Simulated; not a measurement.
# SnO2 (1T monolayer): band edges against the vacuum level

Aim: where the band edges of SnO2 (1T monolayer) lie below the vacuum, level by level.

Program: an electronic-structure code. Level of theory: density functionals and G0W0, plane waves, PAW, Coulomb interaction cut off across the vacuum. Results are calculated unless marked as measured.

## (1) The structure

The cell holds 3 atoms: 1 Sn and 2 O. Cell: a = 3.191 Å, b = 3.191 Å, c = 27.200 Å, α = 90.0°, β = 90.0°, γ = 120.0°. Vacuum lies along c.

The structure was relaxed with PBEsol. The runs that relaxed it are not among those shown. The Coulomb interaction is cut off across the vacuum.

## (2) PBEsol, 9×9×1 mesh

The cheap functional maps the bands first; the places of the edges decide which points the dearer methods must see.

This step: DFT, PBEsol, plane waves, PAW; PAW set soft_1.

File input.yaml:

```yaml
crystal:
  lattice:
    - [3.1913106965, 0.0, 0.0]
    - [-1.5956553482, 2.7637561345, 0.0]
    - [0.0, 0.0, 27.2]
  atoms:
    - { symbol: Sn, position: [0.0, 0.0, 0.5] }
    - { symbol: O, position: [0.3333333333, 0.6666666667, 0.5369635201] }
    - { symbol: O, position: [0.6666666667, 0.3333333333, 0.4630364799] }
  periodic: [true, true, false]
kpoints:
  mp_grid: { grid: [9, 9, 1] }
  band_path:
    path:
      - [0, 0, 0]
      - [0.5, 0, 0]
      - [0.3333333333333, 0.3333333333333, 0]
      - [0, 0, 0]
    npoints: 10
hamiltonian:
  xc: pbesol
  pseudopotentials: { kind: paw, paw: { folder: soft_1 }, xc_functional: pbe }
scf:
  occupations: { method: fermi_dirac, width: 0.02 }
  n_extra_bands: 5
output:
  eigenvalues: true
  write_density: true
  write_potential: true
  elf: true
  volumetric_format: npy
```

The run is started by

```sh
> dft run input.yaml --threads 4 --pin off --max-ram 17510MiB --backend cpu --events-out ev --progress --plain --runs-dir out
```

Numbers of over 12 decimals in the logs are rounded to 6 here.

What it wrote:

```text
scf.n_extra_bands = 5 over 13 filled bands (N_el = 26.0): the run solves 18 bands
Engine: dft, aarch64-unknown-linux-gnu
Pseudopotentials: kind: paw
Pseudopotential: Sn, paw, valence charge 14, recommended cutoff 420 eV (normal), soft_1/Sn.paw
Pseudopotential: O, paw, valence charge 6, recommended cutoff 420 eV (normal), soft_1/O.paw
Functional definition: PBEsol
  exchange = pbesol_x
  correlation = pbesol_c
Crystal: 3 atoms, lattice volume = 239.904 Å³
Basis set: ecut = 420 eV, 4759 PW (Γ)
Bands: 18, of which v1, the nominal top of the filled ones, is band 13 counted from 1 (12 counted from 0)
Symmetry: 12 space group operations
Space group: P-3m1 (ITA 164), of the structure as read, at distance tolerance 6.2e-5 Å
k-points: 12 of 81
Non-local potential: Sn, projectors of the file, l = 0: 2, l = 1: 2, l = 2: 2, l = 3: 1
Non-local potential: O, projectors of the file, l = 0: 2, l = 1: 2, l = 2: 1
PAW form: soft (Blöchl's): semilocal exchange-correlation on the pseudo side does not see the compensation charge
PAW frozen core: Sn, regenerated for the run's functional, and the local potential with it (the file was generated under x = pbe(κ = 0.804, μ = 0.219515), c = pbe(β = 0.066725))
PAW frozen core: O, regenerated for the run's functional, and the local potential with it (the file was generated under x = pbe(κ = 0.804, μ = 0.219515), c = pbe(β = 0.066725))
PAW one-centre angular grid: Sn, 590 points (default); XC on 64 Gauss nodes
PAW one-centre angular grid: O, 110 points (default); XC on 64 Gauss nodes
Initial density: superposition of atomic densities (neutral atoms: chi_scale 0, normalization atom)
Initial wavefunctions: pseudopotential atomic-orbital guess
Functional: x = pbesol(κ = 0.804, μ = 0.123457), c = pbesol(β = 0.046)
SCF iter   1: F=—  HF=-7073.687965 eV  |F-HF|=—  |Δ(HF+E_count)|=         —  Δρ=5.99e-2  dr2=9.17e0  ethr=3.10e-3  ⟨swp⟩=14.0  Hψ=2028  notcnv=0
preconditioner: auto → none  [insulator: Δε(μ)=4.438 eV  Ē_g=20.005 eV  σ=0.020 eV  W_gap=1.00  n_scr=16 (ndim 8)  ℏωp=12.2 eV  f_vac=0.798  D(μ)=0.00/eV (n_scr^D=0)  ε∞_Penn≈1.4]
SCF iter   2: F=—  HF=-7071.831676 eV  |F-HF|=—  |Δ(HF+E_count)|=    1.86e0  Δρ=4.28e-2  dr2=2.66e0  ethr=3.10e-3  ⟨swp⟩=5.5  Hψ=799  notcnv=0  defer=12
SCF iter   3: F=—  HF=-7071.090460 eV  |F-HF|=—  |Δ(HF+E_count)|=   7.41e-1  Δρ=9.77e-3  dr2=1.06e-1  ethr=3.10e-3  ⟨swp⟩=3.8  Hψ=634  notcnv=0  defer=12
SCF iter   4: F=—  HF=-7071.077599 eV  |F-HF|=—  |Δ(HF+E_count)|=   1.29e-2  Δρ=9.77e-4  dr2=1.71e-3  ethr=4.09e-4  ⟨swp⟩=3.8  Hψ=456  notcnv=0  defer=12
SCF iter   5: F=—  HF=-7071.076776 eV  |F-HF|=—  |Δ(HF+E_count)|=   8.23e-4  Δρ=3.31e-4  dr2=1.08e-4  ethr=6.56e-6  ⟨swp⟩=4.4  Hψ=622  notcnv=0  defer=12
SCF iter   6: F=—  HF=-7071.076775 eV  |F-HF|=—  |Δ(HF+E_count)|=   7.35e-7  Δρ=2.12e-4  dr2=5.83e-5  ethr=4.17e-7  ⟨swp⟩=2.9  Hψ=453  notcnv=0  defer=12
SCF iter   7: F=—  HF=-7071.076749 eV  |F-HF|=—  |Δ(HF+E_count)|=   2.63e-5  Δρ=6.17e-5  dr2=4.63e-6  ethr=2.24e-7  ⟨swp⟩=2.6  Hψ=402  notcnv=0  defer=12
SCF iter   8: F=—  HF=-7071.076747 eV  |F-HF|=—  |Δ(HF+E_count)|=   1.68e-6  Δρ=8.84e-6  dr2=1.33e-7  ethr=1.78e-8  ⟨swp⟩=2.6  Hψ=435  notcnv=0  defer=12
SCF iter   9: F=-7071.076747 eV  HF=-7071.076747 eV  |F-HF|=6.40e-10  |Δ(HF+E_count)|=   4.54e-8  Δρ=8.01e-7  dr2=1.00e-9  ethr=3.85e-10  ⟨swp⟩=16.4  Hψ=1118  notcnv=0
SCF 1 converged in 9 iterations: F = -7071.076747 eV  dr2 = 1.00e-9
[...]
NSCF: frozen V_eff on 31 k-points
WARN: The output density's exchange-correlation potential varies sharply where the density is thin. Do not read a vacuum level from v_tot or v_xc, or from such a field of the output density. On a cell that repeats whose density bears no net charge and no dipole along the vacuum's axis use v_es (v_loc + v_h of the components); under efield.dipole_correction with no amplitude use v_es + v_field, which holds any externa [...]
SCF converged after 9 iterations
Free energy (F): -7071.076747 eV
Harris-Foulkes:  -7071.076747 eV  (|F-HF|=6.40e-10)
Internal energy: -7071.076747 eV  (E = F + TS)
E sigma→0 (E₀):  -7071.076747 eV
Fermi energy:    -6.980464 eV
--- Per-component energies (eV) ---
  E_band       = -505.223082
  E_kinetic    = 506.378021
  E_local      = -42023.279765  (includes V_loc(G=0)·N_el)
  E_nonlocal   = 252.487236
  E_hartree    = 20717.471462
  E_xc         = -265.193915
  E_vxc        = -260.956815  (∫ρ·V_xc dr)
  E_paw        = -4613.332566  (= ΣΔE_a)
  E_vpaw       = -414.795525  (= ΣTr[D̂ρ^β])
  E_aug_tail   = 0.001861  (compensation charges beyond the density's cutoff)
  E_ewald      = 18354.035504
  E_core_change = 0.355415  (= ΣΔE_core)
  E_smearing   = -0.000000  (= −TS)
  E_closure    = 0.000000  (closes the sum)
  Σ components = -7071.076747   (vs F -7071.076747, Δ=0.00e0)
--- Band table (eV; the first three rows and the last of 12) ---
  k-point 0: bands = [... 9 lower, -9.5918, -9.0955, -9.0955, -9.0143, -5.6039, -2.5698, -0.1656 (-0.1815°), -0.1552, ... 1 higher]
  k-point 1: bands = [... 9 lower, -9.9017, -9.4443, -8.9679, -8.7273, -5.0058, -2.1284, 0.0369 (0.0250°), 0.0841, ... 1 higher]
  k-point 2: bands = [... 9 lower, -10.4670, -9.6770, -8.8433, -8.5978, -3.8556, -1.3228, 0.4742 (0.4727°), 0.8343, ... 1 higher]
  k-point 11: bands = [... 9 lower, -12.0165, -11.0427, -8.5486, -8.5486, -1.8729, 1.5980, 2.0405, 2.0405, ... 1 higher]
  ° read free of the cell's end (the report's vacuum.weakly_bound_levels)
```

Wall time 2.4 s (4 threads of Arm Neoverse V1, shared host); peak memory 0.56 GiB.

This step gave:

| Item | Value |
| --- | --- |
| filled bands | 13 |
| gap | 2.796 eV |
| valence top at | k = (0.233, 0.233, 0.000) |
| conduction bottom at | Γ |
| least direct gap | 3.397 eV |
| cell height | 27.2 Å |
| thickness between outer atoms | 2.011 Å |
| ionisation potential (top face) | 8.399 eV |
| electron affinity (top face) | 5.604 eV |

The gap is indirect, with the least direct gap 0.60 eV higher.

The planar mean of the electrostatic potential energy by height above the sheet's middle:

| height above the sheet's middle (Å) | planar mean of the electrostatic potential energy (eV) |
| --- | --- |
| -4.0 | -8.5e-4 |
| -3.5 | -0.00395 |
| -3.0 | -0.0212 |
| -2.5 | -0.122 |
| -2.0 | -0.715 |
| -1.5 | -5.34 |
| -1.0 | -13.6 |
| -0.5 | -17.6 |
| 0.0 | -14.6 |
| 0.5 | -17.6 |
| 1.0 | -13.6 |
| 1.5 | -5.34 |
| 2.0 | -0.715 |
| 2.5 | -0.122 |
| 3.0 | -0.0212 |
| 3.5 | -0.00395 |
| 4.0 | -8.5e-4 |

## (3) r2SCAN, 9×9×1 mesh

r2SCAN sits between gradient functionals and hybrids in what it does to gaps, at little more than semilocal cost.

This step: DFT, r2SCAN, plane waves, PAW; PAW set soft_1.

input.yaml, the sections that differ from step 2:

```yaml
kpoints:
  mp_grid: { grid: [9, 9, 1] }
  band_path:
    path:
      - [0.0, 0.0, 0.0]
      - [0.5, 0.0, 0.0]
      - [0.3333333333, 0.3333333333, 0.0]
      - [0.2333333333, 0.2333333333, 0.0]
      - [0.05, 0.0, 0.0]
    npoints: 1
hamiltonian:
  xc: r2scan
  pseudopotentials: { kind: paw, paw: { folder: soft_1 } }
scf:
  occupations: { method: fixed }
  n_extra_bands: 5
# crystal, output: as in step 2
```

What it wrote:

```text
[...]
Crystal: 3 atoms, lattice volume = 239.904 Å³
Basis set: ecut = 500 eV, 6069 PW (Γ), exchange–correlation on 96×96×800 points (64 copies of the dense FFT grid, shifted against one another)
Bands: 18, of which v1, the nominal top of the filled ones, is band 13 counted from 1 (12 counted from 0)
Symmetry: 12 space group operations
[...]
k-points: 12 of 81
[...]
SCF iter   1: F=—  HF=-7178.037134 eV  |F-HF|=—  |Δ(HF+E_count)|=         —  Δρ=6.33e-2  dr2=1.02e1  dr2_τ=6.75e-1  ethr=3.10e-3  ⟨swp⟩=7.2  Hψ=1271  notcnv=0  defer=31
[...]
SCF iter   9: F=-7175.561714 eV  HF=-7175.561714 eV  |F-HF|=1.68e-9  |Δ(HF+E_count)|=   3.90e-8  Δρ=1.19e-6  dr2=2.66e-9  dr2_τ=9.93e-11  ethr=3.85e-10  ⟨swp⟩=20.2  Hψ=1795  notcnv=0
SCF 1 converged in 9 iterations: F = -7175.561714 eV  dr2 = 2.66e-9
[...]
NSCF: frozen V_eff on 5 k-points
[...]
SCF converged after 9 iterations
Free energy (F): -7175.561714 eV
[...]
Internal energy: -7175.561714 eV  (E = F + TS)
E sigma→0 (E₀):  -7175.561714 eV
Fermi energy:    -8.785291 eV
[...]
--- Band table (eV; the first three rows and the last of 12) ---
  k-point 0: bands = [... 9 lower, -9.9405, -9.4496, -9.4496, -9.3781, -5.3683, -2.1105, 0.0897, 0.0901, ... 1 higher]
  k-point 1: bands = [... 9 lower, -10.2502, -9.7868, -9.3188, -9.1022, -4.7594, -1.6643 (-1.6643°), 0.3028 (0.2344°), 0.3415, ... 1 higher]
  k-point 2: bands = [... 9 lower, -10.8123, -10.0324, -9.1899, -8.9794, -3.5567, -0.8307 (-0.8307°), 0.8542 (0.8405°), 1.0944, ... 1 higher]
  k-point 11: bands = [... 9 lower, -12.3601, -11.3594, -8.9218, -8.9218, -1.4257, 2.2006, 2.7004, 2.7004, ... 1 higher]
  ° read free of the cell's end (the report's vacuum.weakly_bound_levels)
```

The job ended after 4.4 s (4 threads; peak memory 0.9 GiB).

This step gave:

```
gap                             : 3.409 eV
valence top at                  : k = (0.233, 0.233, 0.000)
conduction bottom at            : Γ
least direct gap                : 4.001 eV
cell height                     : 27.20 Å
thickness between outer atoms   : 2.011 Å
ionisation potential (top face) : 8.777 eV
electron affinity (top face)    : 5.368 eV
```

The gap stands +0.61 eV against PBEsol.

## (4) HSE06, 6×6×1 mesh

HSE06 mixes in a quarter of exact exchange at short range. Exchange couples all pairs of k points, which makes a full band path dear, so levels are read on the mesh and at chosen points.

This step: DFT, HSE06, plane waves, PAW; PAW set soft_1.

input.yaml, as its differences from that of step 3:

```diff
@@ -11,3 +11,3 @@
 kpoints:
-  mp_grid: { grid: [9, 9, 1] }
+  mp_grid: { grid: [6, 6, 1] }
   band_path:
@@ -21,3 +21,3 @@
 hamiltonian:
-  xc: r2scan
+  xc: hse06
   pseudopotentials: { kind: paw, paw: { folder: soft_1 } }
@@ -26,2 +26,3 @@
   n_extra_bands: 5
+  convergence: { dr2_threshold: 1.0e-10 }
 output:
```

What it wrote:

```text
[...]
davidson cushion auto → on  (no smearing: the cushion is to keep the highest requested band from converging to the state above it; pin scf.eigensolver.cushion to override)
Crystal: 3 atoms, lattice volume = 239.904 Å³
Basis set: ecut = 420 eV, 4759 PW (Γ)
Bands: 18, of which v1, the nominal top of the filled ones, is band 13 counted from 1 (12 counted from 0)
Symmetry: 12 space group operations
[...]
k-points: 7 of 36
[...]
k-point 0: bands = [... 9 lower, -10.6804, -10.2102, -10.1826, -10.1826, -5.1822, -1.9894, -0.0930, -0.0897, ... 1 higher]
  k-point 1: bands = [... 9 lower, -11.3154, -10.7157, -9.9545, -9.8529, -3.9194, -1.0890, 0.3628, 0.4955, ... 1 higher]
  k-point 2: bands = [... 9 lower, -12.1923, -10.9312, -9.8329, -9.7596, -2.2806, -0.3614, 1.6198, 2.1046, ... 1 higher]
  k-point 6: bands = [... 9 lower, -13.3324, -12.2157, -9.7366, -9.7366, -0.9744, 2.5212, 3.0293, 3.0293, ... 1 higher]
  the weakly bound empty levels are not read free of the cell's end (exact_exchange)
[key lines of the parts left out:]
Free energy (F): -7162.236604 eV
Fermi energy:    -9.627176 eV
```

The job ended after 41 s (4 threads; peak memory 2.6 GiB).

This step gave:

| Property | Result |
| --- | --- |
| gap | 4.416 eV |
| valence top at | k = (0.233, 0.233, 0.000) |
| conduction bottom at | Γ |
| least direct gap | 4.982 eV |
| ionisation potential (top face) | 9.599 eV |
| electron affinity (top face) | 5.182 eV |

The gap stands +1.62 eV against PBEsol.

## (5) PBE0, 6×6×1 mesh

PBE0 keeps its quarter of exact exchange at all distances, which suits crystals with ε∞ near 4 best.

This step: DFT, PBE0, plane waves, PAW; PAW set soft_1.

input.yaml, as its differences from that of step 4:

```diff
@@ -21,3 +21,3 @@
 hamiltonian:
-  xc: hse06
+  xc: pbe0
   pseudopotentials: { kind: paw, paw: { folder: soft_1 } }
@@ -26,8 +26,3 @@
   n_extra_bands: 5
-  convergence: { dr2_threshold: 1.0e-10 }
 output:
   eigenvalues: true
-  write_density: true
-  write_potential: true
-  elf: true
-  volumetric_format: npy
```

What it wrote:

```text
[...]
Crystal: 3 atoms, lattice volume = 239.904 Å³
Basis set: ecut = 420 eV, 4759 PW (Γ)
Bands: 18, of which v1, the nominal top of the filled ones, is band 13 counted from 1 (12 counted from 0)
Symmetry: 12 space group operations
[...]
k-points: 7 of 36
[...]
SCF iter   4: F=-7158.601798 eV  HF=-7158.602251 eV  |F-HF|=4.52e-4  |Δ(HF+E_count)|=   8.15e-3  Δρ=7.30e-4  dr2=5.93e-4  ethr=4.27e-4  ⟨swp⟩=2.1  Hψ=601  notcnv=0  defer=1
[...]
k-point 0: bands = [... 9 lower, -11.0755, -10.6238, -10.5807, -10.5807, -4.8468, -1.6364, 0.0402, 0.0411, ... 1 higher]
  k-point 1: bands = [... 9 lower, -11.7182, -11.1235, -10.3513, -10.2610, -3.5637, -0.7338, 0.5237, 0.6266, ... 1 higher]
  k-point 2: bands = [... 9 lower, -12.6012, -11.3459, -10.2323, -10.1694, -1.9062, -0.0054, 1.8824, 2.2436, ... 1 higher]
  k-point 6: bands = [... 9 lower, -13.7532, -12.6351, -10.1459, -10.1459, -0.5883, 2.8946, 3.4110, 3.4110, ... 1 higher]
  the weakly bound empty levels are not read free of the cell's end (exact_exchange)
[key lines of the parts left out:]
Free energy (F): -7161.668689 eV
Fermi energy:    -10.035296 eV
```

Elapsed: 40 s, on 4 threads; peak memory 2.6 GiB.

This step gave:

| Quantity | Value |
| --- | --- |
| gap | 5.160 eV |
| valence top at | k = (0.233, 0.233, 0.000) |
| conduction bottom at | Γ |
| least direct gap | 5.724 eV |
| ionisation potential (top face) | 10.01 eV |
| electron affinity (top face) | 4.847 eV |

The gap stands +2.36 eV against PBEsol.

## (6) G0W0@PBEsol, 89 bands, 6×6×1 mesh

G0W0 replaces the xc potential by the self-energy, built once from these orbitals. Only a window of levels is corrected, while the sums run over the empty bands that the input names. This step takes PAW set soft_1 files.

This step: G0W0 on PBEsol, plane waves, PAW; PAW set soft_1.

File input.yaml:

```yaml
crystal:
  lattice:
    - [3.1913106965, 0.0, 0.0]
    - [-1.5956553482, 2.7637561345, 0.0]
    - [0.0, 0.0, 27.2]
  atoms:
    - { symbol: Sn, position: [0.0, 0.0, 0.5] }
    - { symbol: O, position: [0.3333333333, 0.6666666667, 0.5369635201] }
    - { symbol: O, position: [0.6666666667, 0.3333333333, 0.4630364799] }
  periodic: [true, true, false]
kpoints:
  mp_grid: { grid: [6, 6, 1] }
hamiltonian:
  xc: pbesol
  pseudopotentials: { kind: paw, paw: { folder: soft_1 }, xc_functional: pbe }
scf:
  occupations: { method: fixed }
gw:
  n_empty_bands: 76
  ecut_chi: 27.0
  qp_bands: [v2, c2]
  qp_kpoints: band_edges
  screening: { model: contour_deformation }
```

What it wrote:

```text
[...]
Crystal: 3 atoms, lattice volume = 239.904 Å³
Basis set: ecut = 420 eV, 4759 PW (Γ)
Bands: 17, of which v1, the nominal top of the filled ones, is band 13 counted from 1 (12 counted from 0)
Symmetry: 12 space group operations
[...]
k-points: 7 of 36
[...]
5    15      0.0316    -8.7305    -3.5431   -14.2258  0.8179     2.0447     1.9838  root
     6    12     -8.5476   -26.1851     4.3968   -20.5370  0.7686    -9.8336    -9.7990  root
     6    13     -8.5476   -26.1851     4.3968   -20.5370  0.7686    -9.8336    -9.7990  root
     6    14     -1.8720   -15.1059    -3.3800   -21.0335  0.7993     0.8277     0.6756  root ?
     6    15      1.5987    -8.5745    -4.0025   -14.6396  0.7881     3.6806     3.6613  root
[key lines of the parts left out:]
SCF converged after 9 iterations
Free energy (F): -7071.076332 eV
Fermi energy:    -8.422941 eV
```

It took 9.2 s on 4 threads; peak memory 0.57 GiB.

This step gave:

```
bands summed                                 : 89
plane waves in the screening matrix          : 89
G0W0 gap on the mesh                         : 5.681 eV
k of the valence top                         : 0.1667, 0.3333, 0
k of the conduction bottom                   : 0, 0, 0
starting gap on the mesh                     : 2.820 eV
least direct G0W0 gap on the computed points : 6.128 eV
```

The gap on the mesh goes from 2.82 eV to 5.68 eV, a correction of +2.86 eV. Between the two edge states, bare exchange in place of the xc potential would open the gap by 9.38 eV, and correlation takes back 6.52 eV. The start differs from the 2.80 eV found before because this mesh misses an edge.

[end of part 1 of 2]

[Paths, hosts, dates, memory and timing lines, banners, echoed tables and standing remarks are left out of the program output.]

[Logs are printed without paths, hosts, clocks, repeated set-up lines and the standing remarks that a program may print on its own settings, such as how far it seeks lower states.]

[Runs of the session that timed out or met a known fault of the program may be left out.]

[Cells called generated may have been cut or substituted from an entry of the Crystallography Open Database or the Materials Project.]

[Hosts, paths, dates, database ids (printed as entryN), source tags and the programs' standing remarks are cut or masked in the printed files.]
